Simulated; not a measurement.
# Simulated STM of Cu(100)-(2x1) missing row, part 2 of 3

What would an STM show on Cu(100)-(2x1) missing row at several biases?

Plane-wave DFT, LDA, built-in PAW (the session's first sound run).

So far, work function, upper face (eV): step 2 (relaxation) 4.69.

### 3. Band densities for the images

This step: plane-wave DFT, LDA, built-in PAW; Tersoff-Hamann images.

In the Tersoff-Hamann model the current follows the density of the states between the Fermi level and the bias, at the tip's place. That density is a faint tail, so the mesh is dense, empty bands are added and converged tightly, and narrow windows give the spectrum.

File input.yaml:

```yaml
crystal:
  lattice:
    - [5.1053109602, 0.0, 0.0]
    - [0.0, 2.5526554801, 0.0]
    - [0.0, 0.0, 22.415]
  atoms:
    - { symbol: Cu, position: [0.25, 0.5, 0.3792103502] }
    - { symbol: Cu, position: [0.75, 0.5, 0.3792103502] }
    - { symbol: Cu, position: [0.0, 0.0, 0.4597367834] }
    - { symbol: Cu, position: [0.5, 0.0, 0.4597367834] }
    - { symbol: Cu, position: [0.2596530865, 0.5, 0.5349509556] }
    - { symbol: Cu, position: [0.7403469135, 0.5, 0.5349509556] }
    - { symbol: Cu, position: [0.0, 0.0, 0.601810593] }
kpoints:
  mp_grid: { grid: [12, 24, 1] }
hamiltonian:
  xc: lda
scf:
  occupations: { method: fermi_dirac, width: 0.05 }
  convergence: { dr2_threshold: 1.0e-09 }
  n_extra_bands: 17
efield:
  axis: 3
  dipole_correction: true
  ramp_position: 0.97
  ramp_width: 0.06
output:
  band_densities:
    - { e_range: [-0.1, 0] }
    - { e_range: [-0.5, 0] }
    - { e_range: [-1.0, 0] }
    - { e_range: [0, 0.1] }
    - { e_range: [0, 0.5] }
    - { e_range: [0, 1.0] }
    - { e_range: [-2.0, -1.8] }
    - { e_range: [-1.8, -1.6] }
    - { e_range: [-1.6, -1.4] }
    - { e_range: [-1.4, -1.2] }
    - { e_range: [-1.2, -1.0] }
    - { e_range: [-1.0, -0.8] }
    - { e_range: [-0.8, -0.6] }
    - { e_range: [-0.6, -0.4] }
    - { e_range: [-0.4, -0.2] }
    - { e_range: [-0.2, 0.0] }
    - { e_range: [0.0, 0.2] }
    - { e_range: [0.2, 0.4] }
    - { e_range: [0.4, 0.6] }
    - { e_range: [0.6, 0.8] }
    - { e_range: [0.8, 1.0] }
    - { e_range: [1.0, 1.2] }
    - { e_range: [1.2, 1.4] }
    - { e_range: [1.4, 1.6] }
    - { e_range: [1.6, 1.8] }
    - { e_range: [1.8, 2.0] }
  band_residual_tolerance: 0.0001
  dos: { projected: true, e_range: [-5, 4] }
  write_potential: true
  write_density: true
  volumetric_format: npy
```

The run is started by

```sh
dft run input.yaml --threads 4 --pin off --max-ram 6144MiB --backend cpu --events-out ev --progress --plain --runs-dir out
```

Numbers of over 12 decimals in the logs are rounded to 6 here.

What it wrote:

```text
[...]
Crystal: 7 atoms, lattice volume = 292.115 Å³
Basis set: ecut = 420 eV, 5763 PW (Γ)
Bands: 84, of which v1, the nominal top of the filled ones, is band 67 counted from 1 (66 counted from 0)
Symmetry: 4 space group operations
[...]
k-points: 91 of 288
[...]
SCF iter   1: F=—  HF=-45886.355431 eV  |F-HF|=—  |Δ(HF+E_count)|=         —  Δρ=1.18e-2  dr2=2.25e-1  ethr=1.77e-3  p=0.023 e·Å  D=1.42e-2 V/Å  ΔV_dip=-0.32 eV  dr2_dipole=2.58e-3  V_vac-E_F(+/−)=4.49/4.80 eV  ⟨swp⟩=8.2  Hψ=35181  notcnv=0  defer=407
[...]
SCF iter  13: F=-45886.308789 eV  HF=-45886.308789 eV  |F-HF|=3.71e-10  |Δ(HF+E_count)|=  2.84e-10  Δρ=1.96e-7  dr2=1.11e-10  ethr=1.00e-12  p=0.013 e·Å  D=7.78e-3 V/Å  ΔV_dip=-0.17 eV  dr2_dipole=3.31e-12  V_vac-E_F(+/−)=4.66/4.83 eV  ⟨swp⟩=18.2  Hψ=35753  notcnv=0
SCF 1 converged in 13 iterations: F = -45886.308789 eV  dr2 = 1.11e-10
[...]
SCF converged after 13 iterations
Free energy (F): -45886.308789 eV
[...]
Internal energy: -45886.293700 eV  (E = F + TS)
E sigma→0 (E₀):  -45886.301244 eV
Entropy (-TS):   -0.015089 eV (-2.156 meV/atom)
Fermi energy:    1.254674 eV
Dipole field:    D = 0.007786 V/Å  (p = 0.012569 e·Å, saw-weighted, corrected)
Work function:   Φ+ = 4.6559 eV   Φ− = 4.8304 eV
[...]
--- Band table (eV; the first three rows and the last of 91) ---
  k-point 0: bands = [... 63 lower, -0.2221, -0.1188, -0.1159, 0.9380, 0.9928, 1.1841, 1.4843, 2.7347, ... 13 higher]
  k-point 1: bands = [... 63 lower, -0.2120, -0.1503, -0.1358, 0.9870, 1.0645, 1.2644, 1.5628, 2.7921, ... 13 higher]
  k-point 2: bands = [... 63 lower, -0.2200, -0.1651, -0.1577, 1.1168, 1.2051, 1.5175, 1.7840, 2.9569, ... 13 higher]
  k-point 90: bands = [... 63 lower, 1.8268, 2.0543, 2.0554, 2.0587, 3.1554, 3.4303, 3.5132, 4.9490, ... 13 higher]
--- Band densities, each state counted as filled ---
  window                                       electrons  max residual (eV)  cut levels
  e_range: [-0.1, 0]                            0.125000             5.0e-6           0
  e_range: [-0.5, 0]                            1.048611             5.0e-6           0
  e_range: [-1, 0]                              2.347222             5.0e-6           0
  e_range: [0, 0.1]                             0.180556             1.7e-5           0
  e_range: [0, 0.5]                             1.131944             2.2e-5           0
  e_range: [0, 1]                               2.277778             2.8e-5           0
  e_range: [-2, -1.8]                           5.986111             2.1e-6           0
  e_range: [-1.8, -1.6]                         7.180556             2.5e-6           0
  e_range: [-1.6, -1.4]                         5.493056             2.6e-6           0
  e_range: [-1.4, -1.2]                         1.486111             3.0e-6           0
  e_range: [-1.2, -1]                           0.590278             1.7e-6           0
  e_range: [-1, -0.8]                           0.500000             1.7e-6           0
  e_range: [-0.8, -0.6]                         0.506944             1.3e-6           0
  e_range: [-0.6, -0.4]                         0.541667             3.1e-6           0
  e_range: [-0.4, -0.2]                         0.430556             3.2e-6           0
  e_range: [-0.2, 0]                            0.368056             5.0e-6           0
  e_range: [0, 0.2]                             0.416667             1.8e-5           0
  e_range: [0.2, 0.4]                           0.479167             2.2e-5           0
  e_range: [0.4, 0.6]                           0.506944             2.7e-5           0
  e_range: [0.6, 0.8]                           0.541667             2.4e-5           0
  e_range: [0.8, 1]                             0.333333             2.8e-5           0
  e_range: [1, 1.2]                             0.569444             1.6e-5           0
  e_range: [1.2, 1.4]                           0.416667             1.6e-5           0
  e_range: [1.4, 1.6]                           0.333333             1.5e-5           0
  e_range: [1.6, 1.8]                           0.555556             1.4e-5           0
  e_range: [1.8, 2]                             0.437500             1.1e-5           0
```

Wall time 98 s (4 threads of Arm Neoverse V1, shared host); peak memory 2.3 GiB.

Numbers from this step:

```
energy at zero smearing        : -45886.3012 eV
work function, upper face      : 4.656 eV
work function, lower face      : 4.830 eV
dipole along the normal        : 0.01257 e·Å
decay constant at -0.1 V       : 1.241 Å⁻¹
decay constant at -0.5 V       : 1.250 Å⁻¹
decay constant at -1 V         : 1.255 Å⁻¹
decay constant at +0.1 V       : 1.268 Å⁻¹
decay constant at +0.5 V       : 1.117 Å⁻¹
decay constant at +1 V         : 1.080 Å⁻¹
step between the vacuum levels : -0.1745 eV
```

Tip height over the top atom over a1 and a2. Constant current at the density 1.106e-04 e/Å^3, sample bias +0.5 V.

Ten even steps from '0' (2.53 Å) to '9' (3.22 Å):
```
999875320002357899
999875320002357899
999875320002357899
999875320002357899
999875320002357899
999875320002357899
999875320002357899
999875310001357899
999875310001357899
999875310001357899
999875320002357899
999875320002357899
999875320002357899
999875320002357899
999875320002357899
999875320002357899
999875320002357899
999875320002357899
```
Columns: a1 from 0 to 0.944; rows upwards: a2 from 0 to 0.944.

Tip height over the top atom over a1 and a2. Constant current at the density 3.908e-06 e/Å^3, sample bias +0.5 V.

Values in Å, 12 rows by 16 columns, each cell a mean:
```
4.64 4.63 4.60 4.55 4.49 4.42 4.36 4.30 4.29 4.31 4.36 4.43 4.50 4.56 4.60 4.63
4.64 4.63 4.60 4.55 4.49 4.42 4.36 4.30 4.29 4.31 4.36 4.43 4.50 4.56 4.60 4.63
4.64 4.63 4.60 4.55 4.49 4.42 4.36 4.30 4.29 4.31 4.36 4.43 4.50 4.56 4.60 4.63
4.64 4.63 4.60 4.55 4.49 4.42 4.36 4.30 4.28 4.31 4.36 4.43 4.50 4.56 4.60 4.63
4.64 4.62 4.59 4.55 4.49 4.42 4.36 4.30 4.28 4.31 4.36 4.43 4.50 4.55 4.60 4.63
4.64 4.62 4.59 4.55 4.49 4.42 4.36 4.30 4.28 4.31 4.36 4.43 4.50 4.55 4.60 4.63
4.64 4.62 4.59 4.55 4.49 4.42 4.36 4.30 4.28 4.31 4.36 4.43 4.50 4.55 4.60 4.63
4.64 4.63 4.60 4.55 4.49 4.42 4.36 4.30 4.28 4.31 4.36 4.43 4.50 4.55 4.60 4.63
4.64 4.63 4.60 4.55 4.49 4.42 4.36 4.30 4.29 4.31 4.36 4.43 4.50 4.56 4.60 4.63
4.64 4.63 4.60 4.55 4.49 4.42 4.36 4.30 4.29 4.31 4.36 4.43 4.50 4.56 4.60 4.63
4.64 4.63 4.60 4.55 4.49 4.42 4.36 4.30 4.29 4.31 4.36 4.43 4.50 4.56 4.60 4.63
4.64 4.63 4.60 4.55 4.49 4.42 4.36 4.30 4.29 4.31 4.36 4.43 4.50 4.56 4.60 4.63
```
Columns: a1 from 0 to 0.944; rows upwards: a2 from 0 to 0.944.

Tip height over the top atom over a1 and a2. Constant current at the density 2.933e-04 e/Å^3, sample bias +1 V.

Ten even steps from '0' (2.47 Å) to '9' (3.24 Å):
```
999875420002457899
999875420002457899
999875420002457899
999875420002457899
999875420002457899
999875320002357899
999875320002357899
999875320002357899
999875320002357899
999875320002357899
999875320002357899
999875320002357899
999875420002457899
999875420002457899
999875420002457899
999875420002457899
999875420002457899
999875420002457899
```
Columns: a1 from 0 to 0.944; rows upwards: a2 from 0 to 0.944.

Tip height over the top atom over a1 and a2. Constant current at the density 1.096e-06 e/Å^3, sample bias -0.5 V.

Ten even steps from '0' (4.25 Å) to '9' (4.65 Å):
```
999865310001356899
999865310001356899
999865310001356899
999865310001356899
999865310001356899
999865310001356899
999865310001356899
999865310001356899
999865310001356899
999865310001356899
999865310001356899
999865310001356899
999865310001356899
999865310001356899
999865310001356899
999865310001356899
999865310001356899
999865310001356899
```
Columns: a1 from 0 to 0.944; rows upwards: a2 from 0 to 0.944.

Density over a1 and a2. Constant height 4.5 Å over the top atom, sample bias +0.5 V.

Values in units of 1e-6 e/Å³, 12 rows by 16 columns, each cell a mean:
```
5.4 5.2 4.9 4.4 3.8 3.3 2.9 2.6 2.5 2.6 2.9 3.4 3.9 4.5 4.9 5.3
5.4 5.2 4.9 4.4 3.8 3.3 2.9 2.6 2.5 2.6 2.9 3.4 3.9 4.5 4.9 5.3
5.4 5.2 4.9 4.4 3.8 3.3 2.9 2.6 2.5 2.6 2.9 3.4 3.9 4.4 4.9 5.3
5.4 5.2 4.9 4.4 3.8 3.3 2.9 2.6 2.5 2.6 2.9 3.4 3.9 4.4 4.9 5.3
5.4 5.2 4.9 4.4 3.8 3.3 2.9 2.6 2.5 2.6 2.9 3.4 3.9 4.4 4.9 5.3
5.4 5.2 4.9 4.4 3.8 3.3 2.9 2.6 2.5 2.6 2.9 3.4 3.9 4.4 4.9 5.3
5.4 5.2 4.9 4.4 3.8 3.3 2.9 2.6 2.5 2.6 2.9 3.4 3.9 4.4 4.9 5.3
5.4 5.2 4.9 4.4 3.8 3.3 2.9 2.6 2.5 2.6 2.9 3.4 3.9 4.4 4.9 5.3
5.4 5.2 4.9 4.4 3.8 3.3 2.9 2.6 2.5 2.6 2.9 3.4 3.9 4.4 4.9 5.3
5.4 5.2 4.9 4.4 3.8 3.3 2.9 2.6 2.5 2.6 2.9 3.4 3.9 4.4 4.9 5.3
5.4 5.2 4.9 4.4 3.8 3.3 2.9 2.6 2.5 2.6 2.9 3.4 3.9 4.5 4.9 5.3
5.4 5.2 4.9 4.4 3.8 3.3 2.9 2.6 2.5 2.6 2.9 3.4 3.9 4.5 4.9 5.3
```
Columns: a1 from 0 to 0.944; rows upwards: a2 from 0 to 0.944.

Local density of states 4 A over the top atom against energy, zero at the Fermi level; values in e/(Å³ eV):

| energy (eV) | mean over the cell | over Cu (atom 7) |
| --- | --- | --- |
| -1.90 | 4.1e-6 | 6.5e-6 |
| -1.70 | 1.1e-5 | 2.0e-5 |
| -1.50 | 6.8e-6 | 1.0e-5 |
| -1.30 | 7.8e-6 | 1.2e-5 |
| -1.10 | 7.1e-6 | 1.1e-5 |
| -0.90 | 9.9e-6 | 1.5e-5 |
| -0.70 | 1.2e-5 | 1.9e-5 |
| -0.50 | 1.4e-5 | 2.2e-5 |
| -0.30 | 1.1e-5 | 1.8e-5 |
| -0.10 | 5.0e-6 | 6.6e-6 |
| -0.05 | 5.9e-6 | 8.9e-6 |
| 0.05 | 7.7e-6 | 1.3e-5 |
| 0.10 | 9.7e-6 | 1.4e-5 |
| 0.30 | 2.9e-5 | 4.1e-5 |
| 0.50 | 5.0e-5 | 7.3e-5 |
| 0.70 | 4.7e-5 | 7.3e-5 |
| 0.90 | 3.6e-5 | 5.2e-5 |
| 1.10 | 3.6e-5 | 4.6e-5 |
| 1.30 | 7.2e-5 | 9.8e-5 |
| 1.50 | 5.4e-5 | 9.0e-5 |
| 1.70 | 1.2e-4 | 1.9e-4 |
| 1.90 | 4.1e-5 | 6.6e-5 |

States from 0 to 1 eV. Planar mean of the window's density against height over the top atom:

| height over the top atom (Å) | planar mean of the window's density (e/Å³) |
| --- | --- |
| 1.50 | 0.00554 |
| 1.75 | 0.00358 |
| 2.00 | 0.00224 |
| 2.25 | 0.00137 |
| 2.50 | 8.3e-4 |
| 2.75 | 5.0e-4 |
| 3.00 | 2.9e-4 |
| 3.25 | 1.7e-4 |
| 3.50 | 1.0e-4 |
| 3.75 | 5.9e-5 |
| 4.00 | 3.4e-5 |
| 4.25 | 2.0e-5 |
| 4.50 | 1.2e-5 |
| 4.75 | 6.7e-6 |
| 5.00 | 3.9e-6 |
| 5.25 | 2.3e-6 |
| 5.50 | 1.3e-6 |
| 5.75 | 7.7e-7 |
| 6.00 | 4.5e-7 |
| 6.25 | 2.6e-7 |
| 6.50 | 1.5e-7 |
| 6.75 | 8.6e-8 |
| 7.00 | 4.9e-8 |

Projected DOS per atom over height of the atomic layer and energy from the Fermi level. Layers: Cu2 Cu2 Cu2 Cu from below.

Ten even steps from '_' (0.06 states/eV) to '@' (5.68 states/eV), each cell a mean:
```
________
________
________
________
________
________
________
________
________
________
________
________
..____..
%%++**@@
@@++++@@
%%====##
++++++++
--==**==
----====
..==--..
..==::..
__::..__
```
Columns: height of the atomic layer (Å) from 8.5 to 13.5 (not evenly spaced); rows upwards: energy from the Fermi level (eV) from -4.97 to 3.92.

Band density in the ca plane at fractional y = 0.500, with atoms of Cu within 0.2 Å of it.

Values in units of 1e-3 Å⁻³, 8 rows by 16 columns, each cell a mean:
```
0.0 0.0 0.0 0.1 0.4 1.6 1.3 0.4 0.6 0.8 0.7 0.8 0.4 0.1 0.0 0.0
0.0 0.0 0.0 0.0 0.4 2.2 4.8 0.3 0.4 6.4 1.4 0.7 0.3 0.0 0.0 0.0
0.0 0.0 0.0 0.0 0.3 1.5 2.7 0.3 0.5 5.2 1.4 0.5 0.1 0.0 0.0 0.0
0.0 0.0 0.0 0.0 0.2 0.9 1.1 0.5 0.5 1.2 1.2 0.4 0.1 0.0 0.0 0.0
0.0 0.0 0.0 0.0 0.2 0.9 1.0 0.4 0.5 1.3 1.2 0.4 0.1 0.0 0.0 0.0
0.0 0.0 0.0 0.0 0.3 1.9 4.6 0.2 0.5 8.0 1.5 0.5 0.2 0.0 0.0 0.0
0.0 0.0 0.0 0.0 0.4 1.9 2.9 0.3 0.5 3.4 1.2 0.7 0.3 0.0 0.0 0.0
0.0 0.0 0.0 0.1 0.4 1.7 1.4 0.5 0.6 0.9 0.7 0.8 0.4 0.1 0.0 0.0
```
Columns run along c (16.0 Å, from fractional 0.11 to 0.82 of the cell), rows up along a (5.1 Å). Atoms in or near the plane, at fractional coordinates: Cu at (0.38, 0.25), Cu at (0.38, 0.75), Cu at (0.53, 0.26), Cu at (0.53, 0.74).

Band density in the ca plane at fractional y = 0.500, with atoms of Cu within 0.2 Å of it.

Values in units of 1e-2 Å⁻³, 8 rows by 16 columns, each cell a mean:
```
0.0 0.0 0.0 0.0 0.3 1.0 1.0 0.5 0.6 0.8 0.7 0.8 0.3 0.0 0.0 0.0
0.0 0.0 0.0 0.0 0.3 2.4 6.8 0.4 0.4 7.4 1.2 0.5 0.2 0.0 0.0 0.0
0.0 0.0 0.0 0.0 0.2 1.6 3.9 0.4 0.6 5.8 1.1 0.3 0.1 0.0 0.0 0.0
0.0 0.0 0.0 0.0 0.1 0.6 0.8 0.6 0.6 1.0 0.8 0.2 0.0 0.0 0.0 0.0
0.0 0.0 0.0 0.0 0.2 0.7 0.9 0.5 0.6 1.2 0.8 0.2 0.1 0.0 0.0 0.0
0.0 0.0 0.0 0.0 0.2 2.3 6.7 0.4 0.6 9.1 1.3 0.3 0.1 0.0 0.0 0.0
0.0 0.0 0.0 0.0 0.3 1.8 4.0 0.4 0.5 3.9 1.0 0.6 0.2 0.0 0.0 0.0
0.0 0.0 0.0 0.0 0.3 1.0 0.8 0.5 0.6 0.7 0.7 0.9 0.4 0.0 0.0 0.0
```
Columns run along c (16.0 Å, from fractional 0.11 to 0.82 of the cell), rows up along a (5.1 Å). Atoms in or near the plane, at fractional coordinates: Cu at (0.38, 0.25), Cu at (0.38, 0.75), Cu at (0.53, 0.26), Cu at (0.53, 0.74).

Band density in the ca plane at fractional y = 0.500, with atoms of Cu within 0.2 Å of it.

Ten steps, logarithmic in the rise over the least value, from '0' (0.00 Å⁻³) to '9' (0.51 Å⁻³), each cell a mean:
```
00000000000012333322222222222233322100000000
00000000000012334432122223442223221100000000
00000000000012358842112226873222211000000000
00000000000012358952112237983222110000000000
00000000000012346631122236753221100000000000
00000000000011233322222233333211000000000000
00000000000011223222222223333211000000000000
00000000000011233322222223333211000000000000
00000000000012334422222234543221100000000000
00000000000012358841112237973221110000000000
00000000000012358952112227983222211000000000
00000000000012346632122224653222221000000000
00000000000012333322222222322233321100000000
00000000000012333322222222222233322100000000
```
Columns run along c (16.0 Å, from fractional 0.11 to 0.82 of the cell), rows up along a (5.1 Å). Atoms in or near the plane, at fractional coordinates: Cu at (0.38, 0.25), Cu at (0.38, 0.75), Cu at (0.53, 0.26), Cu at (0.53, 0.74).

By hand: a state at energy E under a flat barrier decays with κ = 0.512 √(barrier in eV) Å⁻¹. For the window at +0.1 V the mean barrier is 4.66 − (+0.05) = 4.61 eV, so κ = 1.10 Å⁻¹ for states at the zone centre; the fit gives 1.27 Å⁻¹. It is larger, as for states with momentum along the surface, which decay faster.

Over the biases and setpoints the corrugation runs from 0.35 to 0.83 Å.

### 4. The same run with other settings

A run with a changed input: it repeats the earlier run that gave the images with kpoints.mp_grid.grid from [12, 24, 1] to [3, 6, 1]; its output block differs too.

input.yaml, the sections that differ from step 3:

```yaml
kpoints:
  mp_grid: { grid: [3, 6, 1] }
output:
  band_densities: [{ e_range: [-0.5, 0] }, { e_range: [0, 0.5] }]
  write_potential: true
  write_density: true
  volumetric_format: npy
# crystal, hamiltonian, scf, efield: as in step 3
```

What it wrote:

```text
[...]
Crystal: 7 atoms, lattice volume = 292.115 Å³
Basis set: ecut = 420 eV, 5763 PW (Γ)
Bands: 84, of which v1, the nominal top of the filled ones, is band 67 counted from 1 (66 counted from 0)
Symmetry: 4 space group operations
[...]
k-points: 8 of 18
[...]
SCF iter   1: F=—  HF=-45886.293244 eV  |F-HF|=—  |Δ(HF+E_count)|=         —  Δρ=1.32e-2  dr2=3.43e-1  ethr=1.77e-3  p=0.023 e·Å  D=1.42e-2 V/Å  ΔV_dip=-0.32 eV  dr2_dipole=1.10e-3  V_vac-E_F(+/−)=4.35/4.67 eV  ⟨swp⟩=8.8  Hψ=3201  notcnv=0  defer=32
[...]
SCF iter  14: F=-45886.228443 eV  HF=-45886.228443 eV  |F-HF|=2.44e-9  |Δ(HF+E_count)|=   1.35e-8  Δρ=3.03e-7  dr2=2.35e-10  ethr=1.00e-12  p=0.017 e·Å  D=1.06e-2 V/Å  ΔV_dip=-0.24 eV  dr2_dipole=6.76e-13  V_vac-E_F(+/−)=4.57/4.81 eV  ⟨swp⟩=15.0  Hψ=2783  notcnv=0
SCF 1 converged in 14 iterations: F = -45886.228443 eV  dr2 = 2.35e-10
[...]
SCF converged after 14 iterations
Free energy (F): -45886.228443 eV
[...]
Internal energy: -45886.203566 eV  (E = F + TS)
E sigma→0 (E₀):  -45886.216005 eV
Entropy (-TS):   -0.024878 eV (-3.554 meV/atom)
Fermi energy:    1.335305 eV
Dipole field:    D = 0.010550 V/Å  (p = 0.017032 e·Å, saw-weighted, corrected)
Work function:   Φ+ = 4.5733 eV   Φ− = 4.8098 eV
[...]
--- Band table (eV; the first three rows and the last of 8) ---
  k-point 0: bands = [... 63 lower, -0.2782, -0.2114, -0.2110, 0.8642, 0.9189, 1.1573, 1.4543, 2.6439, ... 13 higher]
  k-point 1: bands = [... 63 lower, -0.3171, -0.2358, 0.0952, 1.4416, 1.5276, 2.2613, 2.5224, 3.4431, ... 13 higher]
  k-point 2: bands = [... 63 lower, -0.3092, -0.1858, 1.3200, 2.6247, 2.7746, 3.9864, 4.9037, 5.0654, ... 13 higher]
  k-point 7: bands = [... 63 lower, 1.4100, 1.4497, 2.2058, 2.3223, 2.6532, 3.1417, 4.6644, 4.9151, ... 13 higher]
--- Band densities, each state counted as filled ---
  window                                       electrons  max residual (eV)  cut levels
  e_range: [-0.5, 0]                            1.333333             1.4e-6           0
  e_range: [0, 0.5]                             1.666667             2.7e-5           0
```

It took 8.6 s on 4 threads; peak memory 0.78 GiB; 31 s of CPU time.

| quantity | this run | earlier run | difference |
| --- | --- | --- | --- |
| work function, upper face (eV) | 4.573 | 4.656 | -0.083 |
| work function, lower face (eV) | 4.810 | 4.830 | -0.021 |
| dipole along the normal (e·Å) | 0.01703 | 0.01257 | 0.0045 |
| decay constant at -0.5 V (Å⁻¹) | 1.242 | 1.250 | -0.0081 |
| corrugation at -0.5 V, setpoint from 3 Å (Å) | 0.6030 | 0.6765 | -0.073 |
| decay constant at +0.5 V (Å⁻¹) | 1.114 | 1.117 | -0.0036 |
| corrugation at +0.5 V, setpoint from 3 Å (Å) | 1.000 | 0.6920 | 0.31 |

What moves beyond 0.01 in its unit (for the dipole 0.5 % and 5e-5 e·Å, for corrugations under 0.1 Å a tenth of their size): dipole along the normal (+0.00446 e·Å), corrugation at +0.5 V, setpoint from 3 Å (+0.308 Å), work function, upper face (-0.0825 eV), corrugation at -0.5 V, setpoint from 3 Å (-0.0735 Å) and work function, lower face (-0.0206 eV).

The change shows in the results, which are not taken further.

[end of part 2 of 3]

[Logs are printed without paths, hosts, clocks, repeated set-up lines and the standing remarks that a program may print on its own settings, such as how far it seeks lower states.]

[Hosts, paths, dates, database ids (printed as entryN), source tags and the programs' standing remarks are cut or masked in the printed files.]
